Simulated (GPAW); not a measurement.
## Settings that the conductance of ethene-1,2-dithiol between two Ag chains needs

How do the numerical settings move the conductance of ethene-1,2-dithiol between two Ag chains?

Main program and level: GPAW 26.7.0; GPAW LCAO, PAW setups; Landauer transmission from Green's functions with principal layers (ASE), zero bias.

## (1) The structure

The cell holds 18 atoms: 12 Ag, 2 S, 2 H and 2 C. Its edges and angles: a = 9.437 Å, b = 9.000 Å, c = 37.477 Å, α = 90.0°, β = 90.0°, γ = 90.0°. Regions: left lead, 6 atoms (6 Ag); channel, 6 atoms (2 S, 2 H and 2 C); right lead, 6 atoms (6 Ag). Vacuum lies along a and b. The structure is stacked along c, and the current runs across the ab planes.

## (2) Base settings

All settings start at ordinary values; they are then varied in turn, with meshes following the cell where its length changes.

Input file run.py:

```python
import json
import numpy as np
from ase import Atoms
from ase.transport.calculators import TransportCalculator
from gpaw import GPAW, FermiDirac
from gpaw.lcao.tools import get_lcao_hamiltonian
from scipy.linalg import eigh

# The junction with lead layers at both ends, along the third cell vector
device = Atoms(
    ['Ag', 'Ag', 'Ag', 'Ag', 'Ag', 'Ag', 'S', 'H', 'C', 'C', 'H', 'S', 'Ag', 'Ag', 'Ag', 'Ag', 'Ag', 'Ag'],
    positions=[
        [4.71837, 4.50000, 1.33000],
        [4.71837, 4.50000, 3.99000],
        [4.71837, 4.50000, 6.65000],
        [4.71837, 4.50000, 9.31000],
        [4.71837, 4.50000, 11.97000],
        [4.71837, 4.50000, 14.63000],
        [3.67839, 4.50000, 16.83727],
        [6.18674, 4.50000, 18.26453],
        [4.08575, 4.50000, 18.51956],
        [5.35099, 4.50000, 18.95775],
        [3.25000, 4.50000, 19.21278],
        [5.75835, 4.50000, 20.64004],
        [4.71837, 4.50000, 22.84731],
        [4.71837, 4.50000, 25.50731],
        [4.71837, 4.50000, 28.16731],
        [4.71837, 4.50000, 30.82731],
        [4.71837, 4.50000, 33.48731],
        [4.71837, 4.50000, 36.14731]],
    cell=[[9.43674, 0.0, 0.0], [0.0, 9.0, 0.0], [0.0, 0.0, 37.47731]],
    pbc=True)

# One principal layer of the lead: the first 4 atoms of the device
lead = Atoms(
    ['Ag', 'Ag', 'Ag', 'Ag'],
    positions=[
        [4.71837, 4.50000, 1.33000],
        [4.71837, 4.50000, 3.99000],
        [4.71837, 4.50000, 6.65000],
        [4.71837, 4.50000, 9.31000]],
    cell=[[9.43674, 0.0, 0.0], [0.0, 9.0, 0.0], [0.0, 0.0, 10.64]],
    pbc=True)

settings = dict(mode='lcao', basis='dzp', xc='LDA', h=0.2,
                occupations=FermiDirac(0.1), maxiter=250,
                mixer=dict(beta=0.1, nmaxold=8, weight=100.0),
                convergence=dict(density=0.0001))
energies = np.arange(-2, 2 + 1e-9, 0.05)
eta = 0.0001
n1, n2 = 1, 1
# k and -k transmit alike, so half of the mesh across the current serves
mesh = [(i, j) for i in range(n1) for j in range(n2) if (i, j) <= (-i % n1, -j % n2)]
weights = np.array([1 if (i, j) == (-i % n1, -j % n2) else 2 for i, j in mesh]) / (n1 * n2)

# [... helper functions left out ...]
fermi_lead = ground_state(lead, (1, 1, 11), 'lead.txt')
fermi_device = ground_state(device, (1, 1, 2), 'device.txt')
# [... loop over the mesh left out, but for ...]
        # Shift the lead onto the potential of the device's first layer
        shift = ((H[:, 0, 0] - H0[:, 0, 0]) / S0[0, 0]).real.mean()
# [...]
kT = 8.617333e-5 * 300
bias = [0.1, 0.2, 0.5, 1.0, 1.5, 2.0]
# [... integrals and printing left out ...]
```

On the command line:

```bash
> OMP_NUM_THREADS=1 OPENBLAS_NUM_THREADS=1 python run.py
```

Output:

```text
basis functions: device 386, principal layer 108
Fermi level: lead -4.2359 eV, device -4.1688 eV; lead shifted by 0.0099 eV
largest coupling past the next layer 3.39e-05 eV, largest misfit of the first layer 0.219 eV
  E-E_F (eV)   T (one spin)  [channel counts left out]
    -2.000    4.1366e-01
    -1.950    4.8793e-01
    -1.900    5.6923e-01
    -1.850    6.6137e-01
    -1.800    7.5498e-01
    -1.750    8.4723e-01
    -1.700    9.5341e-01
    -1.650    9.2800e-01
    -1.600    1.4730e-04
    -1.550    8.8876e-05
    -1.500    3.6539e-05
    -1.450    1.5354e-11
    -1.400    4.2954e-12
    -1.350    4.3871e-12
    -1.300    4.7269e-12
    -1.250    5.7858e-12
[...]
1.650    7.5164e-05
     1.700    9.3110e-05
     1.750    1.1309e-04
     1.800    1.3497e-04
     1.850    1.5896e-04
     1.900    1.8505e-04
     1.950    2.1329e-04
     2.000    2.4374e-04
conductance at 300 K: 0.0022539 G0 a cell; thermopower 24.4 uV/K
current from the zero-bias T(E) at 0.1 V: 0.017505 uA
current from the zero-bias T(E) at 0.2 V: 0.035244 uA
current from the zero-bias T(E) at 0.5 V: 0.091321 uA
current from the zero-bias T(E) at 1.0 V: 0.19384 uA
current from the zero-bias T(E) at 1.5 V: 0.30338 uA
current from the zero-bias T(E) at 2.0 V: 0.35226 uA
```

The job ended after 76 s (1 thread of Arm Neoverse V2, shared host; peak memory 1.5 GiB).

Numbers from this step:

```
conductance                                    : 0.002254 G₀
thermopower                                    : 24.40 μV/K
largest coupling past the next principal layer : 3.39e-5 eV
largest misfit of the first principal layer    : 0.2195 eV
shift that aligns the lead                     : 0.009925 eV
basis functions of the junction                : 386
basis functions of a principal layer           : 108
transmission at the Fermi level (one spin)     : 0.002241
```

One spin. Table of transmission, zone mean by energy, zero at the Fermi level:

```
energy (eV)  transmission, zone mean
     -2.000                    0.414
     -1.800                    0.755
     -1.700                    0.953
     -1.600                   1.5e-4
     -1.400                  4.3e-12
     -1.200                  6.2e-11
     -1.000                  0.00814
     -0.800                  0.00451
     -0.600                  0.00557
     -0.400                  0.00489
     -0.200                  0.00386
      0.000                  0.00224
      0.200                  0.00105
      0.400                   4.6e-4
      0.600                   2.0e-4
      0.800                   7.3e-5
      1.000                   1.7e-5
      1.200                  -4.4e-8
      1.400                   1.4e-5
      1.600                   5.9e-5
      1.800                   1.3e-4
      2.000                   2.4e-4
```

Not self-consistent under bias; the bias window is split evenly. Table of current through one cell, from the zero-bias transmission by bias:

```
bias (V)  current through one cell, from the zero-bias transmission (nA)
   0.100                                                            17.5
   0.200                                                            35.2
   0.500                                                            91.3
   1.000                                                             194
   1.500                                                             303
   2.000                                                             352
```

Couplings past the next layer reach 3.4e-5 eV, small enough to drop; the matrix elements of the cell's first layer differ from the bulk lead's by up to 0.22 eV. That layer keeps its own values in the calculation, and only beyond it is the lead taken as perfect. The Fermi levels of lead and junction count from different zeros of potential, one for each periodic cell; with both set to zero, the small remaining shift is what aligns them. By hand: G = 0.002254 × 77.48 μS = 0.175 μS, a resistance of 5726 kΩ; at 0.1 V a linear junction would pass 0.0175 μA, and the integral over the bias window gives 0.0175 μA. Mott's formula, S = -(π²/3)(k_B²T/e) d ln T/dE, has the prefactor 7.33 μV/K·eV at 300 K; T = 0.002642 at -0.05 eV and 0.001879 at 0.05 eV give a slope of -3.41 per eV and S = 25.0 μV/K, beside 24.4 μV/K from the thermal integral, which interpolates the same grid.

## (3) K-points along the lead: lead_nz = 2

The lead's own mesh along the current sets its density and potential; where the lead is aligned to the junction's end layer, a rigid shift drops out.

run.py: that of step 2 with these lines changed.

```diff
@@ -56,3 +56,3 @@
 # [... helper functions left out ...]
-fermi_lead = ground_state(lead, (1, 1, 11), 'lead.txt')
+fermi_lead = ground_state(lead, (1, 1, 2), 'lead.txt')
 fermi_device = ground_state(device, (1, 1, 2), 'device.txt')
```

Output:

```text
basis functions: device 386, principal layer 108
Fermi level: lead -4.2275 eV, device -4.1688 eV; lead shifted by -0.0016 eV
largest coupling past the next layer 3.39e-05 eV, largest misfit of the first layer 0.217 eV
  E-E_F (eV)   T (one spin)  [channel counts left out]
    -2.000    4.1237e-01
    -1.950    4.8435e-01
    -1.900    5.6646e-01
    -1.850    6.6353e-01
    -1.800    7.6147e-01
    -1.750    8.4871e-01
    -1.700    9.4507e-01
    -1.650    9.1009e-01
    -1.600    1.4754e-04
    -1.550    8.8681e-05
    -1.500    3.6252e-05
    -1.450    1.5723e-11
    -1.400    4.0412e-12
    -1.350    4.1373e-12
    -1.300    4.4573e-12
    -1.250    5.4453e-12
[...]
1.650    7.4972e-05
     1.700    9.2912e-05
     1.750    1.1287e-04
     1.800    1.3480e-04
     1.850    1.5884e-04
     1.900    1.8499e-04
     1.950    2.1332e-04
     2.000    2.4388e-04
conductance at 300 K: 0.0022542 G0 a cell; thermopower 24.43 uV/K
current from the zero-bias T(E) at 0.1 V: 0.017506 uA
current from the zero-bias T(E) at 0.2 V: 0.035244 uA
current from the zero-bias T(E) at 0.5 V: 0.091269 uA
current from the zero-bias T(E) at 1.0 V: 0.19369 uA
current from the zero-bias T(E) at 1.5 V: 0.30349 uA
current from the zero-bias T(E) at 2.0 V: 0.35193 uA
```

Elapsed: 73 s, on 1 thread; peak memory 1.5 GiB.

Numbers from this step:

* thermopower: 24.43 μV/K
* largest misfit of the first principal layer: 0.2166 eV
* shift that aligns the lead: -0.001646 eV
* transmission at the Fermi level (one spin): 0.002242

One spin. Table of transmission, zone mean by energy, zero at the Fermi level:

```
energy (eV)  transmission, zone mean
      -2.00                    0.412
      -1.90                    0.566
      -1.80                    0.761
      -1.70                    0.945
      -1.55                   8.9e-5
      -1.45                  1.6e-11
      -1.35                  4.1e-12
      -1.25                  5.4e-12
      -1.15                  3.4e-12
      -1.05                   4.3e-8
      -0.90                   9.8e-4
      -0.80                  0.00447
      -0.70                  0.00573
      -0.60                  0.00560
      -0.50                  0.00522
      -0.40                  0.00488
      -0.25                  0.00419
      -0.15                  0.00347
      -0.05                  0.00264
       0.00                  0.00224
       0.05                  0.00188
       0.15                  0.00128
       0.25                   8.5e-4
       0.40                   4.6e-4
       0.50                   3.0e-4
       0.60                   2.0e-4
       0.70                   1.2e-4
       0.80                   7.3e-5
       0.90                   3.9e-5
       1.05                   9.5e-6
       1.15                   1.1e-6
       1.25                   7.2e-7
       1.35                   7.9e-6
       1.45                   2.3e-5
       1.55                   4.5e-5
       1.70                   9.3e-5
       1.80                   1.3e-4
       1.90                   1.8e-4
       2.00                   2.4e-4
```

Not self-consistent under bias; the bias window is split evenly. Table of current through one cell, from the zero-bias transmission by bias:

```
bias (V)  current through one cell, from the zero-bias transmission (nA)
   0.100                                                            17.5
   0.200                                                            35.2
   0.500                                                            91.3
   1.000                                                             194
   1.500                                                             303
   2.000                                                             352
```

The conductance equals that of the base run to 0.2 %.

## (4) Varying the k-points along the lead: lead_nz = 4

run.py: that of step 3 with these lines changed.

```diff
@@ -56,3 +56,3 @@
 # [... helper functions left out ...]
-fermi_lead = ground_state(lead, (1, 1, 2), 'lead.txt')
+fermi_lead = ground_state(lead, (1, 1, 4), 'lead.txt')
 fermi_device = ground_state(device, (1, 1, 2), 'device.txt')
```

Output:

```text
basis functions: device 386, principal layer 108
Fermi level: lead -4.2394 eV, device -4.1688 eV; lead shifted by 0.0014 eV
largest coupling past the next layer 3.39e-05 eV, largest misfit of the first layer 0.220 eV
  E-E_F (eV)   T (one spin)  [channel counts left out]
    -2.000    4.1309e-01
    -1.950    4.8654e-01
    -1.900    5.6824e-01
    -1.850    6.6234e-01
    -1.800    7.5753e-01
    -1.750    8.4766e-01
    -1.700    9.5008e-01
    -1.650    9.2061e-01
    -1.600    1.4776e-04
    -1.550    8.8579e-05
    -1.500    3.5952e-05
    -1.450    1.6624e-11
    -1.400    4.2651e-12
    -1.350    4.3575e-12
    -1.300    4.6954e-12
    -1.250    5.7472e-12
[...]
1.650    7.5138e-05
     1.700    9.3084e-05
     1.750    1.1306e-04
     1.800    1.3495e-04
     1.850    1.5896e-04
     1.900    1.8506e-04
     1.950    2.1331e-04
     2.000    2.4378e-04
conductance at 300 K: 0.0022538 G0 a cell; thermopower 24.4 uV/K
current from the zero-bias T(E) at 0.1 V: 0.017503 uA
current from the zero-bias T(E) at 0.2 V: 0.035241 uA
current from the zero-bias T(E) at 0.5 V: 0.091308 uA
current from the zero-bias T(E) at 1.0 V: 0.19382 uA
current from the zero-bias T(E) at 1.5 V: 0.30339 uA
current from the zero-bias T(E) at 2.0 V: 0.35221 uA
```

The job ended after 74 s (1 thread; peak memory 1.5 GiB).

This step gave:

| Item | Value |
| --- | --- |
| thermopower | 24.40 μV/K |
| largest misfit of the first principal layer | 0.2202 eV |
| shift that aligns the lead | 0.001379 eV |
| transmission at the Fermi level (one spin) | 0.002241 |

One spin. The transmission, zone mean by energy, zero at the Fermi level:

```
energy (eV)  transmission, zone mean
      -2.00                    0.413
      -1.85                    0.662
      -1.70                    0.950
      -1.60                   1.5e-4
      -1.45                  1.7e-11
      -1.30                  4.7e-12
      -1.15                  3.3e-12
      -1.05                   3.1e-8
      -0.90                   9.7e-4
      -0.75                  0.00540
      -0.60                  0.00558
      -0.50                  0.00521
      -0.35                  0.00470
      -0.20                  0.00386
      -0.05                  0.00264
       0.00                  0.00224
       0.05                  0.00188
       0.20                  0.00105
       0.35                   5.6e-4
       0.50                   3.0e-4
       0.60                   2.0e-4
       0.75                   9.6e-5
       0.90                   3.9e-5
       1.05                   9.5e-6
       1.15                   1.1e-6
       1.30                   3.4e-6
       1.45                   2.3e-5
       1.60                   5.9e-5
       1.70                   9.3e-5
       1.85                   1.6e-4
       2.00                   2.4e-4
```

Not self-consistent under bias; the bias window is split evenly. Table of current through one cell, from the zero-bias transmission by bias:

```
bias (V)  current through one cell, from the zero-bias transmission (nA)
   0.100                                                            17.5
   0.200                                                            35.2
   0.500                                                            91.3
   1.000                                                             194
   1.500                                                             303
   2.000                                                             352
```

The conductance equals that of the base run to 0.2 %.

## (5) Varying the k-points along the lead: lead_nz = 8

run.py: that of step 4 with these lines changed.

```diff
@@ -56,3 +56,3 @@
 # [... helper functions left out ...]
-fermi_lead = ground_state(lead, (1, 1, 4), 'lead.txt')
+fermi_lead = ground_state(lead, (1, 1, 8), 'lead.txt')
 fermi_device = ground_state(device, (1, 1, 2), 'device.txt')
```

Output:

```text
basis functions: device 386, principal layer 108
Fermi level: lead -4.2364 eV, device -4.1688 eV; lead shifted by 0.0088 eV
largest coupling past the next layer 3.39e-05 eV, largest misfit of the first layer 0.220 eV
  E-E_F (eV)   T (one spin)  [channel counts left out]
    -2.000    4.1356e-01
    -1.950    4.8770e-01
    -1.900    5.6908e-01
[...]
1.950    2.1330e-04
     2.000    2.4375e-04
conductance at 300 K: 0.0022539 G0 a cell; thermopower 24.4 uV/K
current from the zero-bias T(E) at 0.1 V: 0.017504 uA
current from the zero-bias T(E) at 0.2 V: 0.035243 uA
current from the zero-bias T(E) at 0.5 V: 0.09132 uA
current from the zero-bias T(E) at 1.0 V: 0.19384 uA
current from the zero-bias T(E) at 1.5 V: 0.30338 uA
current from the zero-bias T(E) at 2.0 V: 0.35226 uA
```

The job ended after 75 s (1 thread; peak memory 1.4 GiB).

One spin. Transmission, zone mean against energy, zero at the Fermi level:

(Unchanged from step 2.)

The conductance equals that of the base run to 0.2 %.

## (6) Varying the k-points along the lead: lead_nz = 30

run.py: that of step 5 with these lines changed.

```diff
@@ -56,3 +56,3 @@
 # [... helper functions left out ...]
-fermi_lead = ground_state(lead, (1, 1, 8), 'lead.txt')
+fermi_lead = ground_state(lead, (1, 1, 30), 'lead.txt')
 fermi_device = ground_state(device, (1, 1, 2), 'device.txt')
```

Output:

```text
basis functions: device 386, principal layer 108
Fermi level: lead -4.2360 eV, device -4.1688 eV; lead shifted by 0.0101 eV
largest coupling past the next layer 3.39e-05 eV, largest misfit of the first layer 0.219 eV
  E-E_F (eV)   T (one spin)  [channel counts left out]
    -2.000    4.1371e-01
    -1.950    4.8804e-01
    -1.900    5.6930e-01
[...]
1.950    2.1329e-04
     2.000    2.4374e-04
conductance at 300 K: 0.0022539 G0 a cell; thermopower 24.4 uV/K
current from the zero-bias T(E) at 0.1 V: 0.017505 uA
current from the zero-bias T(E) at 0.2 V: 0.035244 uA
current from the zero-bias T(E) at 0.5 V: 0.091322 uA
current from the zero-bias T(E) at 1.0 V: 0.19384 uA
current from the zero-bias T(E) at 1.5 V: 0.30338 uA
current from the zero-bias T(E) at 2.0 V: 0.35226 uA
```

The job ended after 84 s (1 thread; peak memory 1.5 GiB).

One spin. Transmission, zone mean against energy, zero at the Fermi level:

```
energy (eV)  transmission, zone mean
      -2.00                    0.414
      -1.85                    0.661
      -1.70                    0.954
      -1.60                   1.5e-4
      -1.45                  1.5e-11
      -1.30                  4.7e-12
      -1.15                  3.4e-12
      -1.05                   3.0e-8
      -0.90                   9.7e-4
      -0.75                  0.00540
      -0.60                  0.00557
      -0.50                  0.00521
      -0.35                  0.00470
      -0.20                  0.00386
      -0.05                  0.00264
       0.00                  0.00224
       0.05                  0.00188
       0.20                  0.00105
       0.35                   5.6e-4
       0.50                   3.0e-4
       0.60                   2.0e-4
       0.75                   9.6e-5
       0.90                   3.9e-5
       1.05                   9.5e-6
       1.15                   1.1e-6
       1.30                   3.4e-6
       1.45                   2.3e-5
       1.60                   5.9e-5
       1.70                   9.3e-5
       1.85                   1.6e-4
       2.00                   2.4e-4
```

The conductance equals that of the base run to 0.2 %.

## (7) Convergence in the k-points along the lead

The runs and the base run on one axis.

This step: convergence of the conductance (GPAW 26.7.0).

The conductance stays at 0.00225 G₀ for k-points along the lead from 2 to 30.

(Continued in part 2 of 3.)

[Logs are printed without paths, hosts, clocks, repeated set-up lines and the standing remarks that a program may print on its own settings, such as how far it seeks lower states.]

[Hosts, paths, dates, database ids (printed as entryN), source tags and the programs' standing remarks are cut or masked in the printed files.]
